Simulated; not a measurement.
## Squeezing and shearing random wurtzite alloy of AlN and GaN (72 atoms)

How stiff is random wurtzite alloy of AlN and GaN (72 atoms), and how do its levels respond to strain?

Calculated with an electronic-structure code; Kohn-Sham DFT, PBE, PAW (set soft_1), plane waves.

### 1. Starting point

The cell holds 72 atoms: 18 Ga, 36 N and 18 Al. Its edges and angles: a = 9.451 Å, b = 9.452 Å, c = 10.167 Å, α = 90.0°, β = 90.0°, γ = 120.0°. It derives from AlN (wurtzite) and GaN, repeated 3×3×2. Wurtzite AlN, 3 x 3 x 2 conventional cells, 18 of 36 Al sites given to Ga at random (x = 0.500), lattice by Vegard's rule (a = 3.151 Å, c = 5.083 Å); not relaxed, displaced by a Gaussian of 0.02 Å.

As a file:

```xyz
72
Lattice="9.4515 0.0000 0.0000 -4.7257 8.1852 0.0000 0.0000 0.0000 10.1670" Properties=species:S:1:pos:R:3 pbc="T T T"
Ga    0.0067    0.0173    0.0108
N    -0.0149    1.8425    0.6163
Al   -0.0002    1.8184    2.5226
N     9.4134    0.0129    3.1425
Ga    0.0060    0.0132    5.0746
N    -0.0258    1.8372    5.7001
Al   -0.0129    1.8332    7.5972
N     0.0060    0.0386    8.2281
Al    7.8557    2.7534    0.0046
N    -1.6196    4.5205    0.6145
Al   -1.5935    4.5398    2.5265
N     7.8592    2.7385    3.1617
Ga   -1.5796    2.7646    5.0474
N    -1.5795    4.5409    5.7074
Al   -1.5998    4.5192    7.6244
N     7.8641    2.7418    8.2305
Ga    6.2738    5.4429   10.1400
N    -3.1470    7.2651    0.5951
Al   -3.1697    7.2793    2.5804
N     6.2805    5.4398    3.1475
Ga    6.2572    5.4343    5.1097
N    -3.1461    7.2741    5.7182
Ga   -3.1241    7.2858    7.6159
N    -3.1515    5.4868    8.2085
Al    3.1822    0.0086    0.0056
N     3.1736    1.8231    0.6065
Al    3.1488    1.8585    2.5232
N    -1.5948    8.1756    3.1727
Ga   -1.5630    8.1694    5.1043
N     3.1679    1.7954    5.6767
Al    3.1596    1.8172    7.6155
N     3.1355    0.0002    8.2586
Al    1.6109    2.7223   10.1609
N     1.5744    4.5695    0.6264
Al    1.5860    4.5209    2.5324
N     1.5690    2.7570    3.1842
Ga    1.5942    2.7470    5.1055
N     1.5946    4.6016    5.6924
Al    1.6151    4.5802    7.6444
N     1.5858    2.7479    8.2069
Ga   -0.0345    5.4547   10.1554
N    -0.0010    7.2752    0.6624
Al   -0.0135    7.2534    2.5425
N    -0.0142    5.4556    3.1490
Al   -0.0044    5.4478    5.0861
N    -0.0305    7.2704    5.7115
Ga    0.0066    7.2982    7.6132
N     0.0199    5.4817    8.2299
Ga    6.3202    0.0281    0.0183
N     6.3146    1.8430    0.5802
Ga    6.3150    1.8206    2.5249
N     1.5996    8.1700    3.1730
Ga    6.2943    0.0311    5.1102
N     6.2602    1.8485    5.7223
Ga    6.3529    1.8053    7.6609
N     6.3019    0.0287    8.2397
Al    4.7183    2.7259   10.1492
N     4.7160    4.5486    0.6361
Al    4.7080    4.5304    2.5330
N     4.7390    2.7224    3.1413
Ga    4.7137    2.7227    5.0512
N     4.7297    4.5689    5.7044
Al    4.7079    4.5418    7.6138
N     4.7162    2.7138    8.2526
Ga    3.1406    5.4554    0.0162
N     3.1535    7.3351    0.6101
Ga    3.1482    7.2558    2.5359
N     3.1694    5.4484    3.1520
Al    3.1786    5.4097    5.1126
N     3.1759    7.2692    5.6579
Ga    3.1413    7.2820    7.6124
N     3.1319    5.4488    8.2382
```

Limits known from the start: Sampling is at Γ alone.

### 2. Single point at the start

A single point comes first, to see the forces before anything moves.

The input, input.yaml:

```yaml
crystal:
  lattice:
    - [9.4515, 0.0, 0.0]
    - [-4.72575, 8.18524, 0.0]
    - [0.0, 0.0, 10.167]
  atoms:
    - { symbol: Ga, position: [0.00176, 0.00211, 0.00106] }
    - { symbol: "N", position: [0.11097, 0.2251, 0.06062] }
    - { symbol: Al, position: [0.11106, 0.22216, 0.24812] }
    - { symbol: "N", position: [0.99676, 0.00158, 0.30909] }
    - { symbol: Ga, position: [0.00144, 0.00161, 0.49912] }
    - { symbol: "N", position: [0.10949, 0.22445, 0.56065] }
    - { symbol: Al, position: [0.11061, 0.22396, 0.74724] }
    - { symbol: "N", position: [0.00299, 0.00472, 0.80929] }
    - { symbol: Al, position: [0.99935, 0.33638, 0.00045] }
    - { symbol: "N", position: [0.10478, 0.55228, 0.06044] }
    - { symbol: Al, position: [0.10872, 0.55463, 0.2485] }
    - { symbol: "N", position: [0.99881, 0.33457, 0.31098] }
    - { symbol: Ga, position: [0.00175, 0.33776, 0.49645] }
    - { symbol: "N", position: [0.11027, 0.55477, 0.56137] }
    - { symbol: Al, position: [0.1068, 0.55212, 0.74992] }
    - { symbol: "N", position: [0.99953, 0.33497, 0.80953] }
    - { symbol: Ga, position: [0.99627, 0.66497, 0.99734] }
    - { symbol: "N", position: [0.11083, 0.88759, 0.05853] }
    - { symbol: Al, position: [0.1093, 0.88932, 0.2538] }
    - { symbol: "N", position: [0.99679, 0.66459, 0.30958] }
    - { symbol: Ga, position: [0.99399, 0.66391, 0.50258] }
    - { symbol: "N", position: [0.11147, 0.88868, 0.56243] }
    - { symbol: Ga, position: [0.11451, 0.89011, 0.74908] }
    - { symbol: "N", position: [0.00173, 0.67033, 0.80737] }
    - { symbol: Al, position: [0.33721, 0.00105, 0.00055] }
    - { symbol: "N", position: [0.44714, 0.22273, 0.05965] }
    - { symbol: Al, position: [0.44668, 0.22706, 0.24818] }
    - { symbol: "N", position: [0.33067, 0.99882, 0.31206] }
    - { symbol: Ga, position: [0.33366, 0.99806, 0.50205] }
    - { symbol: "N", position: [0.44485, 0.21935, 0.55835] }
    - { symbol: Al, position: [0.4453, 0.22201, 0.74904] }
    - { symbol: "N", position: [0.33176, 2.0e-05, 0.81229] }
    - { symbol: Al, position: [0.33673, 0.33259, 0.9994] }
    - { symbol: "N", position: [0.44571, 0.55826, 0.06161] }
    - { symbol: Al, position: [0.44396, 0.55232, 0.24908] }
    - { symbol: "N", position: [0.33442, 0.33683, 0.31319] }
    - { symbol: Ga, position: [0.33647, 0.3356, 0.50216] }
    - { symbol: "N", position: [0.4498, 0.56218, 0.55989] }
    - { symbol: Al, position: [0.45067, 0.55957, 0.75188] }
    - { symbol: "N", position: [0.33564, 0.33571, 0.80721] }
    - { symbol: Ga, position: [0.32955, 0.66641, 0.99886] }
    - { symbol: "N", position: [0.4443, 0.88882, 0.06515] }
    - { symbol: Al, position: [0.44165, 0.88615, 0.25007] }
    - { symbol: "N", position: [0.33176, 0.66652, 0.30973] }
    - { symbol: Al, position: [0.33231, 0.66556, 0.50026] }
    - { symbol: "N", position: [0.44089, 0.88823, 0.56177] }
    - { symbol: Ga, position: [0.44651, 0.89163, 0.74881] }
    - { symbol: "N", position: [0.33696, 0.6697, 0.80947] }
    - { symbol: Ga, position: [0.67041, 0.00343, 0.0018] }
    - { symbol: "N", position: [0.78069, 0.22516, 0.05707] }
    - { symbol: Ga, position: [0.77936, 0.22243, 0.24834] }
    - { symbol: "N", position: [0.66831, 0.99814, 0.31209] }
    - { symbol: Ga, position: [0.66786, 0.0038, 0.50263] }
    - { symbol: "N", position: [0.77527, 0.22583, 0.56283] }
    - { symbol: Ga, position: [0.78244, 0.22056, 0.75351] }
    - { symbol: "N", position: [0.66852, 0.00351, 0.81044] }
    - { symbol: Al, position: [0.66573, 0.33303, 0.99825] }
    - { symbol: "N", position: [0.77682, 0.55571, 0.06257] }
    - { symbol: Al, position: [0.77486, 0.55348, 0.24914] }
    - { symbol: "N", position: [0.6677, 0.3326, 0.30897] }
    - { symbol: Ga, position: [0.66504, 0.33264, 0.49682] }
    - { symbol: "N", position: [0.77951, 0.55819, 0.56107] }
    - { symbol: Al, position: [0.77555, 0.55488, 0.74887] }
    - { symbol: "N", position: [0.66476, 0.33155, 0.8117] }
    - { symbol: Ga, position: [0.66553, 0.66649, 0.00159] }
    - { symbol: "N", position: [0.78172, 0.89614, 0.06001] }
    - { symbol: Ga, position: [0.77632, 0.88645, 0.24942] }
    - { symbol: "N", position: [0.66815, 0.66564, 0.31002] }
    - { symbol: Al, position: [0.66676, 0.66091, 0.50286] }
    - { symbol: "N", position: [0.78007, 0.88809, 0.5565] }
    - { symbol: Ga, position: [0.77718, 0.88965, 0.74874] }
    - { symbol: "N", position: [0.66421, 0.66569, 0.81029] }
kpoints:
  mp_grid: { grid: [1, 1, 1] }
hamiltonian:
  xc: pbe
  pseudopotentials: { kind: paw, paw: { folder: soft_1 } }
scf:
  occupations: { method: fixed }
output:
  forces: true
```

The run is started by

```
dft run input.yaml --threads 4 --pin off --max-ram 8192MiB --backend cpu --events-out ev --progress --plain --runs-dir out
```

Numbers of over 12 decimals in the logs are rounded to 6 here.

Log:

```text
[...]
Pseudopotentials: kind: paw
Pseudopotential: Ga, paw, valence charge 13, recommended cutoff 420 eV (normal), soft_1/Ga.paw
Pseudopotential: N, paw, valence charge 5, recommended cutoff 420 eV (normal), soft_1/N.paw
Pseudopotential: Al, paw, valence charge 3, recommended cutoff 420 eV (normal), soft_1/Al.paw
[... 5 lines on functional and potentials left out ...]
Crystal: 72 atoms, lattice volume = 786.548 Å³
Basis set: ecut = 420 eV, 15357 PW (Γ), exchange–correlation on 128×128×144 points (8 copies of the dense FFT grid, shifted against one another)
Bands: 306, of which v1, the nominal top of the filled ones, is band 234 counted from 1 (233 counted from 0)
Symmetry: 1 space group operations
Space group: P1 (ITA 1), of the structure as read, at distance tolerance 9.2e-5 Å
k-points: 1
[... 7 lines on functional and potentials left out ...]
Initial density: superposition of atomic densities (chi_scale 0.1, normalization cell, long waves kept (reshape's long-wave potential 0.46 eV rms))
Initial wavefunctions: pseudopotential atomic-orbital guess
[...]
SCF iter   1: F=—  HF=-91692.602325 eV  |F-HF|=—  |Δ(HF+E_count)|=         —  Δρ=1.30e-1  dr2=1.35e2  ethr=3.10e-3  ⟨swp⟩=4.0  Hψ=834  notcnv=0  defer=70
preconditioner: auto → Resta (q_TF=auto, 2.502 Å⁻¹)  ε∞=4.0  [insulator: Δε(μ)=3.869 eV  Ē_g=16.546 eV  n_scr=212 (ndim 8)  ℏωp=28.6 eV  f_vac=0.000  ε∞_Penn≈4.0]
SCF iter   2: F=—  HF=-91655.465286 eV  |F-HF|=—  |Δ(HF+E_count)|=    3.71e1  Δρ=4.88e-2  dr2=1.21e1  ethr=3.10e-3  ⟨swp⟩=3.0  Hψ=563  notcnv=0  defer=65
SCF iter   3: F=—  HF=-91652.904055 eV  |F-HF|=—  |Δ(HF+E_count)|=    2.56e0  Δρ=2.17e-2  dr2=2.72e0  ethr=2.60e-3  ⟨swp⟩=2.0  Hψ=248  notcnv=0  defer=68
automatic band count: iteration 3 solves 304 bands in place of 306: the levels show a gap, and the empty bands left out lie too high to hold charge; the band table lists the bands solved (type scf.n_extra_bands for more)
SCF iter   4: F=—  HF=-91652.561042 eV  |F-HF|=—  |Δ(HF+E_count)|=   3.43e-1  Δρ=2.95e-3  dr2=5.79e-2  ethr=5.82e-4  ⟨swp⟩=4.0  Hψ=552  notcnv=0  defer=68
SCF iter   5: F=—  HF=-91652.611712 eV  |F-HF|=—  |Δ(HF+E_count)|=   5.07e-2  Δρ=2.42e-3  dr2=2.76e-2  ethr=1.24e-5  ⟨swp⟩=3.0  Hψ=477  notcnv=0  defer=68
[...]
SCF iter  10: F=—  HF=-91652.603031 eV  |F-HF|=—  |Δ(HF+E_count)|=   3.97e-6  Δρ=1.32e-5  dr2=1.35e-6  ethr=8.87e-10  ⟨swp⟩=2.0  Hψ=474  notcnv=0  defer=64
SCF iter  11: F=-91652.603030 eV  HF=-91652.603030 eV  |F-HF|=4.30e-8  |Δ(HF+E_count)|=   2.01e-7  Δρ=2.83e-6  dr2=4.26e-8  ethr=2.14e-11  ⟨swp⟩=2.0  Hψ=1015  notcnv=0
SCF 1 converged in 11 iterations: F = -91652.603030 eV  dr2 = 4.26e-8
[...]
SCF converged after 11 iterations
Free energy (F): -91652.603030 eV
Harris-Foulkes:  -91652.603030 eV  (|F-HF|=4.30e-8)
Internal energy: -91652.603030 eV  (E = F + TS)
E sigma→0 (E₀):  -91652.603030 eV
Fermi energy:    8.613894 eV
--- Per-component energies (eV) ---
[...]
Σ components = -91652.603030   (vs F -91652.603030, Δ=0.00e0)
--- Forces (eV/Å), atoms counted from 1 ---
  atom   1  Ga     0.31512806     0.01178560    -0.47451543
  atom   2  N      0.44170019     1.13630140     0.15403897
  atom   3  Al    -0.15948603     0.16512841     0.46509700
  atom   4  N      1.46826631     0.54483357    -0.55676081
[...]
atom  72  N      0.74603172    -0.39939374    -0.43791928
  max |Σ_I F_I| component: 1.54e-4 eV/Å
```

The job ended after 8 s (4 threads of Arm Neoverse V1, shared host; peak memory 0.97 GiB).

The r.m.s. force at the start is 0.59 eV/Å.

### 3. Cell and atoms relaxed

Cell and atoms are freed together, to release stress as well as forces.

The input, input.yaml:

```yaml
crystal:
  lattice:
    - [9.4515, 0.0, 0.0]
    - [-4.72575, 8.18524, 0.0]
    - [0.0, 0.0, 10.167]
  atoms:
    [... the 72 atom lines of step 2 ...]
kpoints:
  mp_grid: { grid: [1, 1, 1] }
hamiltonian:
  xc: pbe
  pseudopotentials: { kind: paw, paw: { folder: soft_1 } }
scf:
  occupations: { method: fixed }
output:
  forces: true
relax:
  f_tol: 0.05
  max_steps: 150
  cell: {}
```

Log:

```text
[...]
Crystal: 72 atoms, lattice volume = 786.548 Å³
Basis set: ecut = 420 eV, 15357 PW (Γ), exchange–correlation on 128×128×144 points (8 copies of the dense FFT grid, shifted against one another)
Bands: 306, of which v1, the nominal top of the filled ones, is band 234 counted from 1 (233 counted from 0)
Symmetry: 1 space group operations
[...]
k-points: 1
[...]
SCF iter   1: F=—  HF=-91692.602325 eV  |F-HF|=—  |Δ(HF+E_count)|=         —  Δρ=1.30e-1  dr2=1.35e2  ethr=3.10e-3  ⟨swp⟩=4.0  Hψ=834  notcnv=0  defer=70
[...]
SCF iter   5: F=—  HF=-91652.611733 eV  |F-HF|=—  |Δ(HF+E_count)|=   5.07e-2  Δρ=2.42e-3  dr2=2.76e-2  ethr=1.24e-5  ⟨swp⟩=3.0  Hψ=477  notcnv=0  defer=68
[...]
SCF iter  10: F=—  HF=-91652.603031 eV  |F-HF|=—  |Δ(HF+E_count)|=   3.97e-6  Δρ=1.33e-5  dr2=1.35e-6  ethr=8.88e-10  ⟨swp⟩=2.0  Hψ=474  notcnv=0  defer=64
SCF iter  11: F=-91652.603030 eV  HF=-91652.603030 eV  |F-HF|=4.31e-8  |Δ(HF+E_count)|=   2.01e-7  Δρ=2.83e-6  dr2=4.25e-8  ethr=2.14e-11  ⟨swp⟩=2.0  Hψ=1015  notcnv=0
SCF 1 converged in 11 iterations: F = -91652.603030 eV  dr2 = 4.25e-8
[...]
relax step   1: F+E_penalty+E_count = -91652.60303037 eV  Δ(F+E_penalty+E_count) = +0.000e0 eV  max|allowed force component| = 1.740e0 eV/Å  Δτ_max = 0.0000 Å  P = +5.469 GPa  Ω = 786.548 Å³  (11 SCF iters, dr2 threshold 1.00e-7 eV, accepted)
[...]
relax step   2: F+E_penalty+E_count = -91654.11031317 eV  Δ(F+E_penalty+E_count) = -1.507e0 eV  max|allowed force component| = 7.766e-1 eV/Å  Δτ_max = 0.0685 Å  P = +1.979 GPa  Ω = 798.409 Å³  energy of the carried Pulay correction = -2.110e-2 eV  (7 SCF iters, dr2 threshold 7.20e-6 eV, accepted)
[...]
relax step   3: F+E_penalty+E_count = -91654.50985130 eV  Δ(F+E_penalty+E_count) = -3.995e-1 eV  max|allowed force component| = 5.483e-2 eV/Å  Δτ_max = 0.0450 Å  P = -0.068 GPa  Ω = 806.341 Å³  energy of the carried Pulay correction = -3.504e-2 eV  (6 SCF iters, dr2 threshold 7.20e-6 eV, accepted)
[...]
relax step   4: F+E_penalty+E_count = -91654.51184686 eV  Δ(F+E_penalty+E_count) = -1.996e-3 eV  max|allowed force component| = 6.039e-3 eV/Å  Δτ_max = 0.0035 Å  P = -0.005 GPa  Ω = 806.052 Å³  energy of the carried Pulay correction = -3.453e-2 eV  (6 SCF iters, dr2 threshold 1.88e-7 eV, accepted)
relax step   5: F+E_penalty+E_count = -91654.55047646 eV  Δ(F+E_penalty+E_count) = -3.863e-2 eV  max|allowed force component| = 5.968e-3 eV/Å  Δτ_max = 0.0000 Å  P = +0.072 GPa  Ω = 806.052 Å³  stress off target by 8.36e-2 GPa  SCF on the basis re-selected at this cell (its energy is not comparable with the rows above)  (6 SCF iters)
[...]
relax step   6: F+E_penalty+E_count = -91654.55001033 eV  Δ(F+E_penalty+E_count) = +4.661e-4 eV  max|allowed force component| = 9.683e-4 eV/Å  Δτ_max = 0.0004 Å  P = -0.002 GPa  Ω = 806.376 Å³  energy of the carried Pulay correction = -5.648e-4 eV  (6 SCF iters, dr2 threshold 1.75e-8 eV, accepted)
[...]
relax step   7: F+E_penalty+E_count = -91654.55001022 eV  Δ(F+E_penalty+E_count) = +1.046e-7 eV  max|allowed force component| = 9.665e-4 eV/Å  Δτ_max = 0.0000 Å  P = -0.002 GPa  Ω = 806.376 Å³  stress off target by 4.15e-3 GPa  SCF on the basis re-selected at this cell (its energy is not comparable with the rows above)  (5 SCF iters)
basis re-selected at this cell: Δ(F+E_penalty+E_count) = +1.046e-7 eV, ΔP = +0.000 GPa vs the last step (what re-selecting the basis moved, of the pressure what is left beyond the Pulay correction that the steps carried, after the strain that the cell walked since its last selection, [...]
SCF converged after 5 iterations
Free energy (F): -91654.550010 eV
[...]
Internal energy: -91654.550010 eV  (E = F + TS)
E sigma→0 (E₀):  -91654.550010 eV
Fermi energy:    8.228358 eV
[...]
Σ components = -91654.550010   (vs F -91654.550010, Δ=0.00e0)
--- Forces (eV/Å), atoms counted from 1 ---
  atom   1  Ga     0.00013491    -0.00001921     0.00009276
  atom   2  N      0.00033338     0.00032078     0.00008276
  atom   3  Al    -0.00023718     0.00003012    -0.00012181
  atom   4  N      0.00038425     0.00012607     0.00018768
[...]
atom  72  N     -0.00011657    -0.00052935     0.00046144
  max |Σ_I F_I| component: 6.64e-5 eV/Å
--- Stress (GPa, compression-positive) ---
       -0.002614       0.000200      -0.000129
        0.000200      -0.004124       0.000061
       -0.000130       0.000042       0.001010
  P = ⅓ Tr σ = -0.0019 GPa (-0.019 kbar)
--- Relaxed structure (5 steps of the walk, 5 accepted, 2 SCFs on fresh bases) ---
  F+E_penalty+E_count = -91654.55001022 eV   max|allowed force component| = 9.665e-4 eV/Å   (the final SCF, on the basis selected at the relaxed cell)
  cell:  # Å, volume = 806.3759 Å³
    - [9.542716, 5.2227621535616506e-5, 4.846291415235462e-5]
    - [-4.771313, 8.263108, -3.918626897199776e-5]
    - [5.213166673935243e-5, -1.8575579035533044e-5, 10.226353]
  atoms:
    - { symbol: Ga, position: [0.00256205, 0.00264091, 0.000439245] }
    - { symbol: N, position: [0.114687, 0.229108, 0.060863] }
    - { symbol: Al, position: [0.113548, 0.224487, 0.248030] }
    - { symbol: N, position: [1.006695, 0.00447854, 0.305010] }
[...]
- { symbol: N, position: [0.663209, 0.661119, 0.806376] }
```

Elapsed: 45 s, on 4 threads; peak memory 0.98 GiB.

The relaxation converged after 5 steps, with a largest force component of 9.7e-4 eV/Å.

[end of part 1 of 3]

[Logs are printed without paths, hosts, clocks, repeated set-up lines and the standing remarks that a program may print on its own settings, such as how far it seeks lower states.]

[Hosts, paths, dates, database ids (printed as entryN), source tags and the programs' standing remarks are cut or masked in the printed files.]
